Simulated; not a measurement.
# Si on Al(100): change of the work function

Aim: the work function of Al(100) at several coverages of Si (hollow site), and the dipole that each adsorbate carries.

Method: plane-wave DFT, LDA, built-in PAW.

Report form: the programs' logs are mostly left out.

**1. Starting point**

The cell holds 4 atoms: 4 Al. Its edges and angles: a = 2.864 Å, b = 2.864 Å, c = 24.075 Å, α = 90.0°, β = 90.0°, γ = 90.0°. Vacuum lies along c.

**2. The clean slab**

The bare slab comes first, as the zero from which every change is counted. The two lowest layers are held at bulk places and the upper ones relax. The dipole correction removes the false field that a one-sided slab makes across the periodic vacuum, so each face gets a flat vacuum level of its own.

File input.yaml:

```yaml
crystal:
  lattice:
    - [2.8637824638, 0.0, 0.0]
    - [0.0, 2.8637824638, 0.0]
    - [0.0, 0.0, 24.075]
  atoms:
    - { symbol: Al, position: [0.5, 0.5, 0.3738317757] }
    - { symbol: Al, position: [0.0, 0.0, 0.4579439252] }
    - { symbol: Al, position: [0.5, 0.5, 0.5420560748] }
    - { symbol: Al, position: [0.0, 0.0, 0.6261682243] }
kpoints:
  mp_grid: { grid: [10, 10, 1] }
hamiltonian:
  xc: lda
scf:
  occupations: { method: fermi_dirac, width: 0.1 }
  convergence: { dr2_threshold: 1.0e-08 }
efield:
  axis: 3
  dipole_correction: true
  ramp_position: 0.97
  ramp_width: 0.06
relax:
  f_tol: 0.02
  max_steps: 60
  constraints: [{ sites: [0, 1] }]
output:
  write_potential: true
  write_density: true
  volumetric_format: npy
```

Command:

```console
$ dft run input.yaml --threads 4 --pin off --max-ram 6144MiB --backend cpu --events-out ev --progress --plain --runs-dir out
```

The job ended after 2.8 s (4 threads of Arm Neoverse V2, shared host; peak memory 0.37 GiB; 10 s of CPU time).

Step by step:

| step | energy less that of the first step (eV) | largest force component (eV/Å) |
| --- | --- | --- |
| 1 | 0.0000 | 0.1003 |
| 2 | -0.0022 | 0.0209 |
| 3 | -0.0024 | 0.0026 |

The run keeps the 8 symmetry operations that it works with, so distortions that break them were not tested.

The atoms that moved most (Å):

| atom | dx | dy | dz | length |
| --- | --- | --- | --- | --- |
| Al4 | 0.000 | 0.000 | 0.042 | 0.042 |
| Al3 | 0.000 | 0.000 | 0.041 | 0.041 |

This step gave:

| Quantity | Value |
| --- | --- |
| energy at zero smearing | -2050.2877 eV |
| work function, upper face | 4.490 eV |
| dipole along the normal | 3.69e-5 e·Å |

Running mean over 2.025 Å of the planar mean; the ramp of the sawtooth is left out. The electron's electrostatic potential energy less the Fermi level by z:

| z (Å) | electron's electrostatic potential energy less the Fermi level (eV) |
| --- | --- |
| 3.0 | 4.49 |
| 3.5 | 4.49 |
| 4.0 | 4.49 |
| 4.5 | 4.49 |
| 5.0 | 4.49 |
| 5.5 | 4.47 |
| 6.0 | 4.42 |
| 6.5 | 4.25 |
| 7.0 | 3.69 |
| 7.5 | 2.05 |
| 8.0 | -0.374 |
| 8.5 | -2.71 |
| 9.0 | -4.07 |
| 9.5 | -4.41 |
| 10.0 | -4.50 |
| 10.5 | -4.56 |
| 11.0 | -4.55 |
| 11.5 | -4.46 |
| 12.0 | -4.43 |
| 12.5 | -4.44 |
| 13.0 | -4.54 |
| 13.5 | -4.56 |
| 14.0 | -4.51 |
| 14.5 | -4.43 |
| 15.0 | -4.20 |
| 15.5 | -3.16 |
| 16.0 | -0.947 |
| 16.5 | 1.51 |
| 17.0 | 3.42 |
| 17.5 | 4.17 |
| 18.0 | 4.40 |
| 18.5 | 4.47 |
| 19.0 | 4.48 |
| 19.5 | 4.49 |
| 20.0 | 4.49 |
| 20.5 | 4.49 |
| 21.0 | 4.49 |

The relaxation took 3 steps and lowered the energy by 0.0024 eV; the largest force on the free atoms ends at 0.0026 eV/Å.

The work function of the upper face is 4.49 eV.

**3. Adsorbate added, k-mesh 3×3×1, coverage 0.0625 ML**

System of this step: Si/Al(100). The cell holds 65 atoms: 64 Al and 1 Si. Cell: a = 11.455 Å, b = 11.455 Å, c = 25.471 Å, α = 90.0°, β = 90.0°, γ = 90.0°. Vacuum lies along c.

The clean slab as it ended is repeated in the plane and the adsorbate is set on one face; the cell's size fixes the coverage, and the k-mesh shrinks with it to keep the sampling density about even. Adsorbate and upper layers relax, since the dipole depends on the height.

File input.yaml:

```yaml
crystal:
  lattice:
    - [11.4551298552, 0.0, 0.0]
    - [0.0, 11.4551298552, 0.0]
    - [0.0, 0.0, 25.4709988244]
  atoms:
    - { symbol: Al, position: [0.125, 0.125, 0.3533430339] }
    - { symbol: Al, position: [0.0, 0.0, 0.4328452164] }
    - { symbol: Al, position: [0.125, 0.125, 0.5139455512] }
    - { symbol: Al, position: [0.0, 0.0, 0.5934962226] }
    - { symbol: Al, position: [0.125, 0.375, 0.3533430339] }
    - { symbol: Al, position: [0.0, 0.25, 0.4328452164] }
    - { symbol: Al, position: [0.125, 0.375, 0.5139455512] }
    - { symbol: Al, position: [0.0, 0.25, 0.5934962226] }
[... 53 atom lines left out ...]
    - { symbol: Al, position: [0.75, 0.75, 0.4328452164] }
    - { symbol: Al, position: [0.875, 0.875, 0.5139455512] }
    - { symbol: Al, position: [0.75, 0.75, 0.5934962226] }
    - { symbol: Si, position: [0.125, 0.125, 0.6466569661] }
kpoints:
  mp_grid: { grid: [3, 3, 1] }
hamiltonian:
  xc: lda
scf:
  occupations: { method: fermi_dirac, width: 0.1 }
  convergence: { dr2_threshold: 1.0e-08 }
efield:
  axis: 3
  dipole_correction: true
  ramp_position: 0.97
  ramp_width: 0.06
relax:
  f_tol: 0.02
  max_steps: 60
  constraints:
    - { sites: [0, 1, 4, 5, 8, 9, 12, 13, 16, 17, 20, 21, 24, 25, 28, 29, 32, 33, 36, 37, 40, 41, 44, 45, 48, 49, 52, 53, 56, 57, 60, 61] }
output:
  bader: true
  write_potential: true
  write_density: true
  volumetric_format: npy
```

Run time: 5.5 min. Hardware: 4 threads; peak memory 5 GiB; 21 min of CPU time.

Relaxation path:

| step | energy less that of the first step (eV) | largest force component (eV/Å) |
| --- | --- | --- |
| 1 | 0.0000 | 1.2551 |
| 2 | -0.3930 | 0.4428 |
| 3 | -0.4331 | 0.0947 |
| 4 | -0.4345 | 0.0183 |
| 5 | -0.4349 | 0.0139 |

The run keeps the 8 symmetry operations that it works with, so distortions that break them were not tested.

The atoms that moved most (Å):

| atom | dx | dy | dz | length |
| --- | --- | --- | --- | --- |
| Al64 | 0.002 | 0.002 | -0.157 | 0.157 |
| Al48 | -0.002 | 0.002 | -0.157 | 0.157 |
| Al60 | 0.002 | -0.002 | -0.157 | 0.157 |
| Al44 | -0.002 | -0.002 | -0.157 | 0.157 |
| Al12 | -0.004 | 0.004 | -0.153 | 0.153 |
| Al28 | 0.004 | 0.004 | -0.153 | 0.153 |
| Al40 | 0.004 | 0.004 | -0.153 | 0.153 |
| Al36 | 0.004 | -0.004 | -0.153 | 0.153 |

This step gave:

```yaml
energy_at_zero_smearing: -33413.8722 eV
work_function_upper_face: 4.608 eV
work_function_lower_face: 4.483 eV
dipole_along_the_normal: -0.09041 e·Å
step_between_the_vacuum_levels: 0.1247 eV
```

Running mean over 2.025 Å of the planar mean; the ramp of the sawtooth is left out. Electron's electrostatic potential energy less the Fermi level against z:

z (Å), electron's electrostatic potential energy less the Fermi level (eV) and a bar from the least value:
```
        3       4.48 ##############################
        4       4.48 ##############################
        5       4.48 ##############################
        6       4.41 #############################
        7       3.66 ###########################
        8      -0.43 ##############
        9      -4.13 ##
       10      -4.50 #
       11      -4.58 #
       12      -4.76 
       13      -4.61 
       14      -4.64 
       15      -4.25 ##
       16      -0.83 #############
       17       3.20 #########################
       18       4.38 #############################
       19       4.59 ##############################
       20       4.61 ##############################
       21       4.61 ##############################
       22       4.61 ##############################
```

The relaxation took 5 steps and lowered the energy by 0.43 eV; the largest force on the free atoms ends at 0.014 eV/Å.

The covered face has 4.61 eV, +0.12 eV against the clean one; the bare back face has moved by -0.01 eV, a measure of how thin the slab is.

**4. The covered slab, k-mesh 4×4×1, coverage 0.111 ML**

System of this step: Si/Al(100). The cell holds 37 atoms: 36 Al and 1 Si. Cell: a = 8.591 Å, b = 8.591 Å, c = 25.471 Å, α = 90.0°, β = 90.0°, γ = 90.0°. Vacuum lies along c.

Another coverage, to see how the dipoles act on each other as their distance changes.

File input.yaml:

```yaml
crystal:
  lattice:
    - [8.5913473914, 0.0, 0.0]
    - [0.0, 8.5913473914, 0.0]
    - [0.0, 0.0, 25.4709988244]
  atoms:
    - { symbol: Al, position: [0.1666666667, 0.1666666667, 0.3533430339] }
    - { symbol: Al, position: [0.0, 0.0, 0.4328452164] }
    - { symbol: Al, position: [0.1666666667, 0.1666666667, 0.5139455512] }
    - { symbol: Al, position: [0.0, 0.0, 0.5934962226] }
    - { symbol: Al, position: [0.1666666667, 0.5, 0.3533430339] }
    - { symbol: Al, position: [0.0, 0.3333333333, 0.4328452164] }
    - { symbol: Al, position: [0.1666666667, 0.5, 0.5139455512] }
    - { symbol: Al, position: [0.0, 0.3333333333, 0.5934962226] }
[... 25 atom lines left out ...]
    - { symbol: Al, position: [0.6666666667, 0.6666666667, 0.4328452164] }
    - { symbol: Al, position: [0.8333333333, 0.8333333333, 0.5139455512] }
    - { symbol: Al, position: [0.6666666667, 0.6666666667, 0.5934962226] }
    - { symbol: Si, position: [0.1666666667, 0.1666666667, 0.6466569661] }
kpoints:
  mp_grid: { grid: [4, 4, 1] }
hamiltonian:
  xc: lda
scf:
  occupations: { method: fermi_dirac, width: 0.1 }
  convergence: { dr2_threshold: 1.0e-08 }
efield:
  axis: 3
  dipole_correction: true
  ramp_position: 0.97
  ramp_width: 0.06
relax:
  f_tol: 0.02
  max_steps: 60
  constraints:
    - { sites: [0, 1, 4, 5, 8, 9, 12, 13, 16, 17, 20, 21, 24, 25, 28, 29, 32, 33] }
output:
  bader: true
  write_potential: true
  write_density: true
  volumetric_format: npy
```

Elapsed: 2.7 min, on 4 threads; peak memory 3.1 GiB; 11 min of CPU time.

The steps of the relaxation:

| step | energy less that of the first step (eV) | largest force component (eV/Å) |
| --- | --- | --- |
| 1 | 0.0000 | 1.2680 |
| 2 | -0.2444 | 0.4656 |
| 3 | -0.2703 | 0.0620 |
| 4 | -0.2714 | 0.0190 |
| 5 | -0.2720 | 0.0180 |

The run keeps the 8 symmetry operations that it works with, so distortions that break them were not tested.

The atoms that moved most (Å):

| atom | dx | dy | dz | length |
| --- | --- | --- | --- | --- |
| Al36 | 0.000 | 0.000 | -0.173 | 0.173 |
| Al12 | -0.009 | 0.000 | -0.145 | 0.145 |
| Al28 | 0.000 | -0.009 | -0.145 | 0.145 |
| Al24 | 0.009 | 0.000 | -0.145 | 0.145 |
| Al32 | 0.000 | 0.009 | -0.145 | 0.145 |
| Al19 | 0.003 | 0.003 | -0.126 | 0.126 |
| Al31 | -0.003 | 0.003 | -0.126 | 0.126 |
| Al23 | 0.003 | -0.003 | -0.126 | 0.126 |

The relaxed structure:

```xyz
37
Lattice="8.5913 0.0000 0.0000 0.0000 8.5913 0.0000 0.0000 0.0000 25.4710" Properties=species:S:1:pos:R:3
Al    1.4319    1.4319    9.0000
Al    0.0000    0.0000   11.0250
Al    1.4319    1.4319   13.0539
Al   -0.0354   -0.0354   15.0266
Al    1.4319    4.2957    9.0000
Al    0.0000    2.8638   11.0250
Al    1.4319    4.2744   13.0175
Al   -0.0354    2.8992   15.0266
Al    1.4319    7.1595    9.0000
Al    0.0000    5.7276   11.0250
Al    1.4319    7.1808   13.0175
Al   -0.0093    5.7276   14.9721
Al    4.2957    1.4319    9.0000
Al    2.8638    0.0000   11.0250
Al    4.2744    1.4319   13.0175
Al    2.8992   -0.0354   15.0266
Al    4.2957    4.2957    9.0000
Al    2.8638    2.8638   11.0250
Al    4.2990    4.2990   12.9645
Al    2.8992    2.8992   15.0266
Al    4.2957    7.1595    9.0000
Al    2.8638    5.7276   11.0250
Al    4.2990    7.1561   12.9645
Al    2.8731    5.7276   14.9721
Al    7.1595    1.4319    9.0000
Al    5.7276    0.0000   11.0250
Al    7.1808    1.4319   13.0175
Al    5.7276   -0.0093   14.9721
Al    7.1595    4.2957    9.0000
Al    5.7276    2.8638   11.0250
Al    7.1561    4.2990   12.9645
Al    5.7276    2.8731   14.9721
Al    7.1595    7.1595    9.0000
Al    5.7276    5.7276   11.0250
Al    7.1561    7.1561   12.9645
Al    5.7276    5.7276   14.9436
Si    1.4319    1.4319   16.5251
```

Numbers from this step:

| Item | Value |
| --- | --- |
| energy at zero smearing | -19061.4185 eV |
| work function, upper face | 4.722 eV |
| work function, lower face | 4.523 eV |
| dipole along the normal | -0.08125 e·Å |
| step between the vacuum levels | 0.1992 eV |

The relaxation took 5 steps and lowered the energy by 0.27 eV; the largest force on the free atoms ends at 0.018 eV/Å.

The covered face has 4.72 eV, +0.23 eV against the clean one; the bare back face has moved by +0.03 eV, a measure of how thin the slab is.

**5. The covered slab, k-mesh 5×5×1, coverage 0.25 ML**

System of this step: Si/Al(100). The cell holds 17 atoms: 16 Al and 1 Si. Cell: a = 5.728 Å, b = 5.728 Å, c = 25.471 Å, α = 90.0°, β = 90.0°, γ = 90.0°. Vacuum lies along c.

File input.yaml:

```yaml
crystal:
  lattice:
    - [5.7275649276, 0.0, 0.0]
    - [0.0, 5.7275649276, 0.0]
    - [0.0, 0.0, 25.4709988244]
  atoms:
    - { symbol: Al, position: [0.25, 0.25, 0.3533430339] }
    - { symbol: Al, position: [0.0, 0.0, 0.4328452164] }
    - { symbol: Al, position: [0.25, 0.25, 0.5139455512] }
    - { symbol: Al, position: [0.0, 0.0, 0.5934962226] }
    - { symbol: Al, position: [0.25, 0.75, 0.3533430339] }
    - { symbol: Al, position: [0.0, 0.5, 0.4328452164] }
    - { symbol: Al, position: [0.25, 0.75, 0.5139455512] }
    - { symbol: Al, position: [0.0, 0.5, 0.5934962226] }
    - { symbol: Al, position: [0.75, 0.25, 0.3533430339] }
    - { symbol: Al, position: [0.5, 0.0, 0.4328452164] }
    - { symbol: Al, position: [0.75, 0.25, 0.5139455512] }
    - { symbol: Al, position: [0.5, 0.0, 0.5934962226] }
    - { symbol: Al, position: [0.75, 0.75, 0.3533430339] }
    - { symbol: Al, position: [0.5, 0.5, 0.4328452164] }
    - { symbol: Al, position: [0.75, 0.75, 0.5139455512] }
    - { symbol: Al, position: [0.5, 0.5, 0.5934962226] }
    - { symbol: Si, position: [0.25, 0.25, 0.6466569661] }
kpoints:
  mp_grid: { grid: [5, 5, 1] }
hamiltonian:
  xc: lda
scf:
  occupations: { method: fermi_dirac, width: 0.1 }
  convergence: { dr2_threshold: 1.0e-08 }
efield:
  axis: 3
  dipole_correction: true
  ramp_position: 0.97
  ramp_width: 0.06
relax:
  f_tol: 0.02
  max_steps: 60
  constraints: [{ sites: [0, 1, 4, 5, 8, 9, 12, 13] }]
output:
  bader: true
  dos: { projected: true, e_range: [-8, 4] }
  write_potential: true
  write_density: true
  volumetric_format: npy
  elf: true
```

Run time: 46 s. Hardware: 4 threads; peak memory 1.1 GiB; 3 min of CPU time.

Step by step:

| step | energy less that of the first step (eV) | largest force component (eV/Å) |
| --- | --- | --- |
| 1 | 0.0000 | 1.1993 |
| 2 | -0.1347 | 0.4074 |
| 3 | -0.1531 | 0.0393 |
| 4 | -0.1547 | 0.0093 |

The run keeps the 8 symmetry operations that it works with, so distortions that break them were not tested.

The atoms that moved most (Å):

| atom | dx | dy | dz | length |
| --- | --- | --- | --- | --- |
| Si17 | 0.000 | 0.000 | 0.172 | 0.172 |
| Al3 | 0.000 | 0.000 | 0.094 | 0.094 |
| Al4 | -0.038 | -0.038 | 0.056 | 0.078 |
| Al8 | -0.038 | 0.038 | 0.056 | 0.078 |
| Al12 | 0.038 | -0.038 | 0.056 | 0.078 |
| Al16 | 0.038 | 0.038 | 0.056 | 0.078 |
| Al15 | 0.000 | 0.000 | -0.071 | 0.071 |
| Al11 | 0.000 | 0.000 | 0.058 | 0.058 |

Final coordinates:

```cif
data_structure
_symmetry_space_group_name_H-M 'P 1'
_symmetry_Int_Tables_number 1
_cell_length_a 5.7276
_cell_length_b 5.7276
_cell_length_c 25.4710
_cell_angle_alpha 90.000
_cell_angle_beta 90.000
_cell_angle_gamma 90.000
_cell_volume 835.58
loop_
_atom_site_label
_atom_site_type_symbol
_atom_site_fract_x
_atom_site_fract_y
_atom_site_fract_z
_atom_site_occupancy
Al1 Al 0.25000 0.25000 0.35334 1
Al2 Al 0.00000 0.00000 0.43285 1
Al3 Al 0.25000 0.25000 0.51765 1
Al4 Al 0.99333 0.99333 0.59569 1
Al5 Al 0.25000 0.75000 0.35334 1
Al6 Al 0.00000 0.50000 0.43285 1
Al7 Al 0.25000 0.75000 0.51622 1
Al8 Al 0.99333 0.50667 0.59569 1
Al9 Al 0.75000 0.25000 0.35334 1
Al10 Al 0.50000 0.00000 0.43285 1
Al11 Al 0.75000 0.25000 0.51622 1
Al12 Al 0.50667 0.99333 0.59569 1
Al13 Al 0.75000 0.75000 0.35334 1
Al14 Al 0.50000 0.50000 0.43285 1
Al15 Al 0.75000 0.75000 0.51117 1
Al16 Al 0.50667 0.50667 0.59569 1
Si17 Si 0.25000 0.25000 0.65340 1
```

The density of states has structure finer than the step of the table below, so its rows give means over 0.25 eV, whole bins alone (the curve runs from -8 to 1.98 eV). Peaks (eV: height): -2.920: 16.3, -1.080: 15.8, -0.780: 15.9, -0.300: 17.3, 0.600: 18.8, 1.080: 25.9, 1.920: 16.7.

Density of states against energy, zero at the Fermi level; means over each step:

| energy (eV) | density of states (states/eV a cell) |
| --- | --- |
| -7.75 | 2.40 |
| -7.50 | 3.34 |
| -7.25 | 4.81 |
| -7.00 | 2.99 |
| -6.75 | 2.78 |
| -6.50 | 4.06 |
| -6.25 | 4.83 |
| -6.00 | 6.90 |
| -5.75 | 6.26 |
| -5.50 | 3.28 |
| -5.25 | 2.55 |
| -5.00 | 5.53 |
| -4.75 | 6.38 |
| -4.50 | 6.11 |
| -4.25 | 3.54 |
| -4.00 | 6.41 |
| -3.75 | 5.56 |
| -3.50 | 7.43 |
| -3.25 | 5.61 |
| -3.00 | 8.43 |
| -2.75 | 5.04 |
| -2.50 | 7.65 |
| -2.25 | 6.46 |
| -2.00 | 8.44 |
| -1.75 | 6.39 |
| -1.50 | 7.02 |
| -1.25 | 6.45 |
| -1.00 | 7.88 |
| -0.75 | 9.38 |
| -0.50 | 7.21 |
| -0.25 | 9.46 |
| 0.00 | 5.15 |
| 0.25 | 9.07 |
| 0.50 | 9.07 |
| 0.75 | 6.71 |
| 1.00 | 8.05 |
| 1.25 | 3.22 |
| 1.50 | 5.18 |
| 1.75 | 9.05 |

The relaxation took 4 steps and lowered the energy by 0.15 eV; the largest force on the free atoms ends at 0.0093 eV/Å.

By hand: a sheet of dipoles makes a step −p/(ε₀A) in the electron's potential. With e/ε₀ = 180.95 V·Å, p = -0.07372 e·Å and A = 32.80 Å², that is −180.95 × (-0.07372) / 32.80 = +0.407 eV, and the two vacuum levels of the run differ by +0.407 eV.

The covered face has 4.93 eV, +0.44 eV against the clean one; the bare back face has moved by +0.03 eV, a measure of how thin the slab is.

**6. The covered slab, k-mesh 5×5×1, coverage 0.5 ML**

System of this step: Si/Al(100). The cell holds 18 atoms: 16 Al and 2 Si. Its edges and angles: a = 5.728 Å, b = 5.728 Å, c = 25.471 Å, α = 90.0°, β = 90.0°, γ = 90.0°. Vacuum lies along c.

Edit input.yaml of step 5 so:

```diff
@@ -23,2 +23,3 @@
     - { symbol: Si, position: [0.25, 0.25, 0.6466569661] }
+    - { symbol: Si, position: [0.75, 0.75, 0.6466569661] }
 kpoints:
@@ -45,2 +46 @@
   volumetric_format: npy
-  elf: true
```

The job ended after 51 s (4 threads; peak memory 1.1 GiB).

Relaxation path:

| step | energy less that of the first step (eV) | largest force component (eV/Å) |
| --- | --- | --- |
| 1 | 0.0000 | 1.0275 |
| 2 | -0.1536 | 0.4850 |
| 3 | -0.1919 | 0.0491 |
| 4 | -0.1933 | 0.0211 |
| 5 | -0.1937 | 0.0011 |

Forces are held to the 16 operations that the run works with; a distortion that breaks them can't arise in this run.

The atoms that moved most (Å):

| atom | dx | dy | dz | length |
| --- | --- | --- | --- | --- |
| Si18 | 0.000 | 0.000 | 0.234 | 0.234 |
| Si17 | 0.000 | 0.000 | 0.234 | 0.234 |
| Al4 | 0.000 | 0.000 | 0.071 | 0.071 |
| Al8 | 0.000 | 0.000 | 0.071 | 0.071 |
| Al16 | 0.000 | 0.000 | 0.071 | 0.071 |
| Al12 | 0.000 | 0.000 | 0.071 | 0.071 |
| Al7 | 0.000 | 0.000 | 0.066 | 0.066 |
| Al11 | 0.000 | 0.000 | 0.066 | 0.066 |

The relaxed structure:

```cif
data_structure
_symmetry_space_group_name_H-M 'P 1'
_symmetry_Int_Tables_number 1
_cell_length_a 5.7276
_cell_length_b 5.7276
_cell_length_c 25.4710
_cell_angle_alpha 90.000
_cell_angle_beta 90.000
_cell_angle_gamma 90.000
_cell_volume 835.58
loop_
_atom_site_label
_atom_site_type_symbol
_atom_site_fract_x
_atom_site_fract_y
_atom_site_fract_z
_atom_site_occupancy
Al1 Al 0.25000 0.25000 0.35334 1
Al2 Al 0.00000 0.00000 0.43285 1
Al3 Al 0.25000 0.25000 0.51278 1
Al4 Al 0.00000 0.00000 0.59627 1
Al5 Al 0.25000 0.75000 0.35334 1
Al6 Al 0.00000 0.50000 0.43285 1
Al7 Al 0.25000 0.75000 0.51653 1
Al8 Al 0.00000 0.50000 0.59627 1
Al9 Al 0.75000 0.25000 0.35334 1
Al10 Al 0.50000 0.00000 0.43285 1
Al11 Al 0.75000 0.25000 0.51653 1
Al12 Al 0.50000 0.00000 0.59627 1
Al13 Al 0.75000 0.75000 0.35334 1
Al14 Al 0.50000 0.50000 0.43285 1
Al15 Al 0.75000 0.75000 0.51278 1
Al16 Al 0.50000 0.50000 0.59627 1
Si17 Si 0.25000 0.25000 0.65586 1
Si18 Si 0.75000 0.75000 0.65586 1
```

The density of states has structure finer than the step of the table below, so its rows give means over 0.25 eV, whole bins alone (the curve runs from -8 to 1.98 eV). Peaks (eV: height): -3.970: 18.7, -1.350: 26.6, -0.180: 16.7, 0.660: 52.9, 0.870: 33.3, 1.170: 18.4, 1.770: 27.1.

Density of states against energy, zero at the Fermi level; means over each step:

| energy (eV) | density of states (states/eV a cell) |
| --- | --- |
| -7.75 | 2.04 |
| -7.50 | 6.10 |
| -7.25 | 2.67 |
| -7.00 | 5.76 |
| -6.75 | 3.10 |
| -6.50 | 2.62 |
| -6.25 | 5.35 |
| -6.00 | 5.95 |
| -5.75 | 8.79 |
| -5.50 | 3.21 |
| -5.25 | 2.20 |
| -5.00 | 6.94 |
| -4.75 | 7.61 |
| -4.50 | 3.80 |
| -4.25 | 3.57 |
| -4.00 | 8.50 |
| -3.75 | 4.77 |
| -3.50 | 8.38 |
| -3.25 | 4.94 |
| -3.00 | 7.87 |
| -2.75 | 7.77 |
| -2.50 | 8.11 |
| -2.25 | 5.71 |
| -2.00 | 10.2 |
| -1.75 | 6.66 |
| -1.50 | 6.01 |
| -1.25 | 11.0 |
| -1.00 | 6.87 |
| -0.75 | 8.53 |
| -0.50 | 9.59 |
| -0.25 | 8.21 |
| 0.00 | 6.51 |
| 0.25 | 11.4 |
| 0.50 | 10.4 |
| 0.75 | 12.8 |
| 1.00 | 2.07 |
| 1.25 | 8.08 |
| 1.50 | 8.45 |
| 1.75 | 11.7 |

The relaxation took 5 steps and lowered the energy by 0.19 eV; the largest force on the free atoms ends at 0.0011 eV/Å.

The covered face has 5.20 eV, +0.71 eV against the clean one; the bare back face has moved by +0.05 eV, a measure of how thin the slab is.

(Part 1 of 2 ends here.)

[Logs are printed without paths, hosts, clocks, repeated set-up lines and the standing remarks that a program may print on its own settings, such as how far it seeks lower states.]

[Hosts, paths, dates, database ids (printed as entryN), source tags and the programs' standing remarks are cut or masked in the printed files.]

[Maps of the electrostatic potential energy from the program leave out the sawtooth potential of an applied field or a dipole correction, so their vacuum need not be flat; planar profiles and work functions include it.]

[The density of states shown here was stored with 400 of the rows of the run's finer table, so its peaks can read low, often by over a quarter, or be missed, and its means over a window can be off by a tenth or more.]
